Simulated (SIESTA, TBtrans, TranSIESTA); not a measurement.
# Green-function transport: Bi chain with an O atom on top of one atom, part 4 of 5

Aim: the current through Bi chain with an O atom on top of one atom as the bias grows, with the potential solved under bias. The current runs along the third cell vector; the first and last atoms are layers of the leads.

SIESTA 5.4.2, TranSIESTA 5.4.2 and TBtrans 5.4.2; PBE, numerical atomic orbitals (DZP), PseudoDojo norm-conserving files converted to PSML; Green functions with half-infinite leads (the session's first sound run).

So far, transmission at the Fermi level: step 4 (T(E) at 0 V) 1.65; step 6 (bias 0.2 V) 1.65; step 8 (bias 0.4 V) 1.64; step 10 (bias 0.6 V) 1.63; step 11 (bias 0.8 V) 1.61.

## 12. Transmission and current under bias, case first run, bias 1 V

Level of this step: PBE, numerical atomic orbitals (DZP), PseudoDojo norm-conserving files converted to PSML; open system by non-equilibrium Green functions (TBtrans).

The self-consistent run for this step, of the same form as before, is left out; it ended after 13 cycles with 0.0065 electron out of balance.

File TBT.fdf:

```
TS.Voltage 1.0 eV
%block TBT.k
  1 0 0 0.0
  0 1 0 0.0
  0 0 1 0.0
%endblock TBT.k
%block TBT.Contour.line
  from -2.0125 eV to 2.0125 eV
  delta 0.025 eV
  method mid-rule
%endblock TBT.Contour.line
TBT.T.Bulk true
TBT.DOS.Gf true
TBT.T.Eig 3
TBT.Elecs.Eta 0.0001 eV
TBT.DOS.A true
TBT.Current.Orb true
%include DEV.fdf
```

Command:

```sh
$ OMP_NUM_THREADS=1 mpirun -n 4 tbtrans TBT.fdf > main.tbt1.out
```

Output:

```text
[set-up: chosen lines alone; mixer, timer, moment and ruler lines and repeats of a warning are left out throughout]
                           *  WELCOME TO TBtrans  *
reinit: Reading from file TBT.fdf
reinit: System Label: DEV
tbt: Number of transport k-points = 1
tbt: Electronic temperature (reference)             =  300.0000 K
tbt: Voltage                                        =    1.0000 Volts
tbt:           >> Electrodes <<
tbt: >> Left
tbt:   Chemical shift                               =    0.500000 eV
tbt:   Electronic temperature                       =  300.000000 K
[...]
tbt:   Chemical shift                               =   -0.500000 eV
tbt:   Electronic temperature                       =  300.000000 K
tbt:   Electrode self-energy imaginary Eta          =  0.1000E-03 eV
ts:              >> TBtrans contour <<
 Left principal cell is perfect!
 Right principal cell is perfect!
Region (6): [A]-device
  [ 4 -- 9 ]
  [ 1 -- 3 ]
  [ 4 -- 5 ]
  [ 10 -- 12 ]
  [ 8 -- 9 ]
Region (3): [TRI] device region
tbt: [memory] sum of electrode and sparse: 930.520 kB
tbt: Estimated file size of DEV.TBT.nc: 5.333 MB
[...]
Currents (ensure entire Fermi function window):
Left -> Right, V [V] / I [A]:  1.00000     V / 0.603369E-04 A
Left -> Right, V [V] / P [W]:  1.00000     V / -.277786E-04 W
```

Run time: 1.5 s. Hardware: 4 MPI ranks of Arm Neoverse V1, shared host; peak memory 0.21 GiB.

One spin; bias 1 V. Table of transmission by energy, zero at the mean Fermi level:

| energy (eV) | transmission |
| --- | --- |
| -2.000 | 0.0484 |
| -1.800 | 0.110 |
| -1.600 | 0.364 |
| -1.400 | 0.631 |
| -1.200 | 0.798 |
| -1.000 | 0.892 |
| -0.925 | 1.26 |
| -0.800 | 1.11 |
| -0.600 | 1.14 |
| -0.400 | 1.25 |
| -0.200 | 1.40 |
| 0.000 | 1.59 |
| 0.200 | 1.73 |
| 0.400 | 1.82 |
| 0.600 | 1.86 |
| 0.775 | 1.87 |
| 0.800 | 1.87 |
| 1.000 | 1.83 |
| 1.200 | 1.66 |
| 1.400 | 0.979 |
| 1.600 | 0.981 |
| 1.800 | 0.982 |
| 2.000 | 0.982 |

The current is 121 μA for both spins, so I/V is 1.56 G0. TBtrans prints one spin, half of that.

## 13. The I-V curve, case first run

This step: PBE, numerical atomic orbitals (DZP), PseudoDojo norm-conserving files converted to PSML; open system by non-equilibrium Green functions (SIESTA post-processed).

The currents of all voltages are gathered, beside the estimate that a fixed zero-bias T(E) would give.

Table of current through one cell, both spins by bias:

| bias (V) | self-consistent (μA) | from the zero-bias transmission (μA) |
| --- | --- | --- |
| 0.000 | 0 | 0 |
| 0.200 | 25.4 | 25.5 |
| 0.400 | 50.5 | 50.7 |
| 0.600 | 74.8 | 75.6 |
| 0.800 | 98.2 | 100.0 |
| 1.000 | 121 | 124 |

## 14. The open system under bias, case bias reversed, bias -0.2 V

This step: PBE, numerical atomic orbitals (DZP), PseudoDojo norm-conserving files converted to PSML; open system by non-equilibrium Green functions (TranSIESTA 5.4.2).

The bias is reversed, starting again from a zero-bias density: -0.2 V.

File DEV.fdf:

```
SystemLabel DEV
NumberOfAtoms 12
NumberOfSpecies 2
%block ChemicalSpeciesLabel
  1 83 Bi
  2 8 O
%endblock ChemicalSpeciesLabel
LatticeConstant 1.0 Ang
%block LatticeVectors
  9.000000 0.000000 0.000000
  0.000000 9.000000 0.000000
  0.000000 0.000000 31.900000
%endblock LatticeVectors
AtomicCoordinatesFormat Ang
%block AtomicCoordinatesAndAtomicSpecies
  4.500000 4.500000 1.450000 1
  4.500000 4.500000 4.350000 1
  4.500000 4.500000 7.250000 1
  4.500000 4.500000 10.150000 1
  4.500000 4.500000 13.050000 1
  4.500000 4.500000 15.950000 1
  6.332200 4.500000 15.950000 2
  4.500000 4.500000 18.850000 1
  4.500000 4.500000 21.750000 1
  4.500000 4.500000 24.650000 1
  4.500000 4.500000 27.550000 1
  4.500000 4.500000 30.450000 1
%endblock AtomicCoordinatesAndAtomicSpecies
XC.Functional GGA
XC.Authors PBE
PAO.BasisSize DZP
PAO.EnergyShift 0.01 Ry
PAO.SplitNorm 0.15
Mesh.Cutoff 300 Ry
ElectronicTemperature 300 K
Spin non-polarized
MaxSCFIterations 120
SCF.MustConverge true
SCF.DM.Tolerance 0.002
SCF.H.Tolerance 0.03 eV
TS.SCF.DM.Tolerance 0.0001
TS.SCF.H.Tolerance 3.675e-04 Ry
SCF.Mixer.Method Pulay
SCF.Mixer.Weight 0.1
SCF.Mixer.History 4
WriteMullikenPop 1
%block kgrid.MonkhorstPack
  1 0 0 0.0
  0 1 0 0.0
  0 0 5 0.0
%endblock kgrid.MonkhorstPack
%block TS.Elecs
  Left
  Right
%endblock TS.Elecs
%block TS.Elec.Left
  HS ELEC.TSHS
  DM-init bulk
  chemical-potential Left
  semi-inf-direction -A3
  electrode-position 1
  bulk true
  Eta 0.0001 eV
  Out-of-core true
  tbt.Out-of-core false
%endblock TS.Elec.Left
%block TS.Elec.Right
  HS ELEC.TSHS
  DM-init bulk
  chemical-potential Right
  semi-inf-direction +A3
  electrode-position end -1
  bulk true
  Eta 0.0001 eV
  Out-of-core true
  tbt.Out-of-core false
%endblock TS.Elec.Right
%block TS.ChemPots
  Left
  Right
%endblock TS.ChemPots
%block TS.ChemPot.Left
  mu V/2
  contour.eq
    begin
      C-Left
      T-Left
    end
%endblock TS.ChemPot.Left
%block TS.Contour.C-Left
  part circle
  from -50.0 eV + V/2 to -10 kT + V/2
  points 25
  method g-legendre
%endblock TS.Contour.C-Left
%block TS.Contour.T-Left
  part tail
  from prev to inf
  points 10
  method g-fermi
%endblock TS.Contour.T-Left
%block TS.ChemPot.Right
  mu -V/2
  contour.eq
    begin
      C-Right
      T-Right
    end
%endblock TS.ChemPot.Right
%block TS.Contour.C-Right
  part circle
  from -50.0 eV - V/2 to -10 kT - V/2
  points 25
  method g-legendre
%endblock TS.Contour.C-Right
%block TS.Contour.T-Right
  part tail
  from prev to inf
  points 10
  method g-fermi
%endblock TS.Contour.T-Right
TS.Elecs.Neglect.Principal true
TS.Contours.Eq.Pole 2.5 eV
%block TS.Contours.nEq
  neq
%endblock TS.Contours.nEq
%block TS.Contour.nEq.neq
  part line
  from -|V|/2 - 5 kT to |V|/2 + 5 kT
  delta 0.02 eV
  method mid-rule
%endblock TS.Contour.nEq.neq
SaveElectrostaticPotential true
DM.UseSaveDM true
SolutionMethod transiesta
TS.Voltage -0.2 eV
TS.SCF.dQ.Converge false
TS.Contours.nEq.Eta 0.005 eV
```

Command:

```sh
$ OMP_NUM_THREADS=1 mpirun -n 4 siesta DEV.fdf > reverse.scf-0.2.out
```

Output:

```text
[...]
initatomlists: Number of atoms, orbitals, and projectors:     12   211   211
siesta: k-grid: Number of k-points = 3
ts: Voltage                                         =   -0.2000 Volts
Attempting to read DM, EDM from TSDE file... Succeeded...
InitMesh: MESH = 96 x 96 x 360 = 3317760
[...]
iscf     Eharris(eV)        E_KS(eV)     FreeEng(eV)     dDmax    Ef(eV) dHmax(eV)
[...]
ts-scf:    8   -28868.664697   -28868.664133   -28868.664133  0.000530 -4.096180  0.003908
ts-q:    80.155    44.115     0.859    44.115     0.867 -0.375E-02
[...]
ts-q:    80.155    44.115     0.859    44.115     0.867 -0.371E-02
ts-scf:   11   -28868.664239   -28868.664128   -28868.664128  0.000015 -4.096180  0.000480
[...]
SCF Convergence by DM+H criterion
max |DM_out - DM_in|         :     0.0000146184
max |H_out - H_in|      (eV) :     0.0004804303
     Q(TS) - Q(dev)          :    -0.0037149913
SCF cycle converged after 11 iterations
Total charge                  [Q]  :    170.99629
Excess charge                [dQ]  : -3.71499E-03
siesta:         Total =  -24979.618698
siesta:         Fermi =      -4.096180
dhscf: Vacuum level (max, mean) =    0.882878    0.060889 eV
Job completed
```

It took 14 s on 4 MPI ranks; peak memory 1.2 GiB.

Electrostatic, mean over the points within 1.5 Å of the atoms' projections. Table of potential energy less that at 0 V, bias -0.2 V by z:

| z (Å) | potential energy less that at 0 V, bias -0.2 V (eV) |
| --- | --- |
| 0 | -0.100 |
| 2 | -0.0962 |
| 4 | -0.0930 |
| 6 | -0.0924 |
| 8 | -0.0974 |
| 10 | -0.0538 |
| 12 | -0.0462 |
| 14 | -0.0553 |
| 16 | 0.00144 |
| 18 | 0.0599 |
| 20 | 0.0459 |
| 22 | 0.0601 |
| 24 | 0.0977 |
| 26 | 0.0925 |
| 28 | 0.0936 |
| 30 | 0.0970 |

The open region is not held to a fixed charge; it ends 0.0037 electron under neutrality, which is small. Over a third of the bias falls in the electrode layers or within 2 Å of them; a longer scattering region was not tried.

## 15. Transmission and current under bias, case bias reversed, bias -0.2 V

This step: PBE, numerical atomic orbitals (DZP), PseudoDojo norm-conserving files converted to PSML; open system by non-equilibrium Green functions (TBtrans 5.4.2).

Edit TBT.fdf of step 12 so:

```diff
@@ -1,2 +1,2 @@
-TS.Voltage 1.0 eV
+TS.Voltage -0.2 eV
 %block TBT.k
```

Command:

```sh
$ OMP_NUM_THREADS=1 mpirun -n 4 tbtrans TBT.fdf > reverse.tbt-0.2.out
```

Output:

```text
[set-up: chosen lines alone; mixer, timer, moment and ruler lines and repeats of a warning are left out throughout]
                           *  WELCOME TO TBtrans  *
reinit: Reading from file TBT.fdf
reinit: System Label: DEV
tbt: Number of transport k-points = 1
tbt: Electronic temperature (reference)             =  300.0000 K
tbt: Voltage                                        =   -0.2000 Volts
tbt:           >> Electrodes <<
tbt: >> Left
tbt:   Chemical shift                               =   -0.100000 eV
tbt:   Electronic temperature                       =  300.000000 K
[...]
tbt:   Chemical shift                               =    0.100000 eV
tbt:   Electronic temperature                       =  300.000000 K
tbt:   Electrode self-energy imaginary Eta          =  0.1000E-03 eV
ts:              >> TBtrans contour <<
 Left principal cell is perfect!
 Right principal cell is perfect!
Region (6): [A]-device
  [ 4 -- 9 ]
  [ 1 -- 3 ]
  [ 4 -- 5 ]
  [ 10 -- 12 ]
  [ 8 -- 9 ]
Region (3): [TRI] device region
tbt: [memory] sum of electrode and sparse: 930.520 kB
tbt: Estimated file size of DEV.TBT.nc: 5.333 MB
[...]
Currents (ensure entire Fermi function window):
Left -> Right, V [V] / I [A]: -.200000     V / -.127230E-04 A
Left -> Right, V [V] / P [W]: -.200000     V / -.129700E-05 W
```

Elapsed: 1.5 s, on 4 MPI ranks; peak memory 0.21 GiB.

One spin; bias -0.2 V. Table of transmission by energy, zero at the mean Fermi level:

| energy (eV) | transmission |
| --- | --- |
| -2.000 | 0.0866 |
| -1.900 | 0.0285 |
| -1.800 | 1.9e-4 |
| -1.700 | 0.0273 |
| -1.600 | 0.127 |
| -1.500 | 0.387 |
| -1.400 | 0.571 |
| -1.300 | 0.809 |
| -1.200 | 0.888 |
| -1.100 | 0.934 |
| -1.000 | 0.972 |
| -0.900 | 1.01 |
| -0.800 | 1.05 |
| -0.700 | 1.10 |
| -0.600 | 1.16 |
| -0.500 | 1.24 |
| -0.400 | 1.32 |
| -0.300 | 1.42 |
| -0.200 | 1.50 |
| -0.100 | 1.58 |
| 0.000 | 1.65 |
| 0.100 | 1.70 |
| 0.200 | 1.73 |
| 0.300 | 1.76 |
| 0.400 | 1.78 |
| 0.500 | 1.80 |
| 0.600 | 1.81 |
| 0.700 | 1.81 |
| 0.800 | 1.82 |
| 0.900 | 1.82 |
| 0.975 | 1.82 |
| 1.000 | 1.82 |
| 1.100 | 1.82 |
| 1.200 | 1.81 |
| 1.300 | 1.80 |
| 1.400 | 1.79 |
| 1.500 | 1.75 |
| 1.600 | 1.67 |
| 1.700 | 0.981 |
| 1.800 | 0.980 |
| 1.900 | 0.977 |
| 2.000 | 0.979 |

The current is -25.4 μA for both spins, so I/V is 1.64 G0. TBtrans prints one spin, half of that. By hand: Landauer's sum over the window from -0.1 to 0.1 eV: T at five even points is 1.58, 1.62, 1.65, 1.67, 1.70, Simpson's rule gives a mean of 1.64, and I ≈ 77.48 µS × 1.64 × -0.2 V = -25.5 μA, with sharp Fermi edges.

## 16. Transmission and current under bias, case bias reversed, bias -0.4 V

The self-consistent run for this step, of the same form as before, is left out; it ended after 11 cycles with 0.0042 electron out of balance.

Edit TBT.fdf of step 15 so:

```diff
@@ -1,2 +1,2 @@
-TS.Voltage -0.2 eV
+TS.Voltage -0.4 eV
 %block TBT.k
```

Command:

```sh
$ OMP_NUM_THREADS=1 mpirun -n 4 tbtrans TBT.fdf > reverse.tbt-0.4.out
```

Output:

```text
[set-up: chosen lines alone; mixer, timer, moment and ruler lines and repeats of a warning are left out throughout]
                           *  WELCOME TO TBtrans  *
reinit: Reading from file TBT.fdf
reinit: System Label: DEV
tbt: Number of transport k-points = 1
tbt: Electronic temperature (reference)             =  300.0000 K
tbt: Voltage                                        =   -0.4000 Volts
tbt:           >> Electrodes <<
tbt: >> Left
tbt:   Chemical shift                               =   -0.200000 eV
tbt:   Electronic temperature                       =  300.000000 K
[...]
tbt:   Chemical shift                               =    0.200000 eV
tbt:   Electronic temperature                       =  300.000000 K
tbt:   Electrode self-energy imaginary Eta          =  0.1000E-03 eV
ts:              >> TBtrans contour <<
 Left principal cell is perfect!
 Right principal cell is perfect!
Region (6): [A]-device
  [ 4 -- 9 ]
  [ 1 -- 3 ]
  [ 4 -- 5 ]
  [ 10 -- 12 ]
  [ 8 -- 9 ]
Region (3): [TRI] device region
tbt: [memory] sum of electrode and sparse: 930.520 kB
tbt: Estimated file size of DEV.TBT.nc: 5.333 MB
[...]
Currents (ensure entire Fermi function window):
Left -> Right, V [V] / I [A]: -.400000     V / -.252520E-04 A
Left -> Right, V [V] / P [W]: -.400000     V / -.519823E-05 W
```

It took 1.5 s on 4 MPI ranks; peak memory 0.22 GiB.

One spin; bias -0.4 V. The transmission by energy, zero at the mean Fermi level:

| energy (eV) | transmission |
| --- | --- |
| -2.000 | 0.0812 |
| -1.800 | 7.4e-6 |
| -1.600 | 0.229 |
| -1.400 | 0.569 |
| -1.200 | 0.911 |
| -1.000 | 0.984 |
| -0.800 | 1.06 |
| -0.600 | 1.16 |
| -0.400 | 1.31 |
| -0.200 | 1.49 |
| 0.000 | 1.64 |
| 0.200 | 1.74 |
| 0.400 | 1.79 |
| 0.600 | 1.81 |
| 0.800 | 1.83 |
| 0.900 | 1.83 |
| 1.000 | 1.83 |
| 1.200 | 1.81 |
| 1.400 | 1.75 |
| 1.600 | 0.981 |
| 1.800 | 0.981 |
| 2.000 | 0.979 |

The current is -50.5 μA for both spins, so I/V is 1.63 G0. TBtrans prints one spin, half of that.

## 17. The open system under bias, case bias reversed, bias -0.6 V

This step: PBE, numerical atomic orbitals (DZP), PseudoDojo norm-conserving files converted to PSML; open system by non-equilibrium Green functions (TranSIESTA 5.4.2).

The bias moves on to -0.6 V from the last converged density.

Edit DEV.fdf of step 14 so:

```diff
@@ -135,3 +135,3 @@
 SolutionMethod transiesta
-TS.Voltage -0.2 eV
+TS.Voltage -0.6 eV
 TS.SCF.dQ.Converge false
```

Command:

```sh
$ OMP_NUM_THREADS=1 mpirun -n 4 siesta DEV.fdf > reverse.scf-0.6.out
```

Output:

```text
[...]
initatomlists: Number of atoms, orbitals, and projectors:     12   211   211
siesta: k-grid: Number of k-points = 3
ts: Voltage                                         =   -0.6000 Volts
Attempting to read DM, EDM from TSDE file... Succeeded...
InitMesh: MESH = 96 x 96 x 360 = 3317760
[...]
iscf     Eharris(eV)        E_KS(eV)     FreeEng(eV)     dDmax    Ef(eV) dHmax(eV)
[...]
ts-scf:    8   -28868.508404   -28868.508902   -28868.508902  0.000315 -4.096180  0.005878
ts-q:    80.162    44.115     0.847    44.115     0.871 -0.505E-02
[...]
ts-q:    80.162    44.115     0.847    44.115     0.871 -0.492E-02
ts-scf:   11   -28868.510506   -28868.510309   -28868.510309  0.000090 -4.096180  0.000889
[...]
SCF Convergence by DM+H criterion
max |DM_out - DM_in|         :     0.0000900260
max |H_out - H_in|      (eV) :     0.0008890137
     Q(TS) - Q(dev)          :    -0.0049229146
SCF cycle converged after 11 iterations
Total charge                  [Q]  :    170.99508
Excess charge                [dQ]  : -4.92291E-03
siesta:         Total =  -24979.464878
siesta:         Fermi =      -4.096180
dhscf: Vacuum level (max, mean) =    0.914962    0.059434 eV
Job completed
```

Run time: 14 s. Hardware: 4 MPI ranks; peak memory 1.1 GiB.

[end of part 4 of 5]

[Logs are printed without paths, hosts, clocks, repeated set-up lines and the standing remarks that a program may print on its own settings, such as how far it seeks lower states.]

[Hosts, paths, dates, database ids (printed as entryN), source tags and the programs' standing remarks are cut or masked in the printed files.]

[The hand estimate by Mott's formula is printed only where it lies within 25 % of the full integral.]
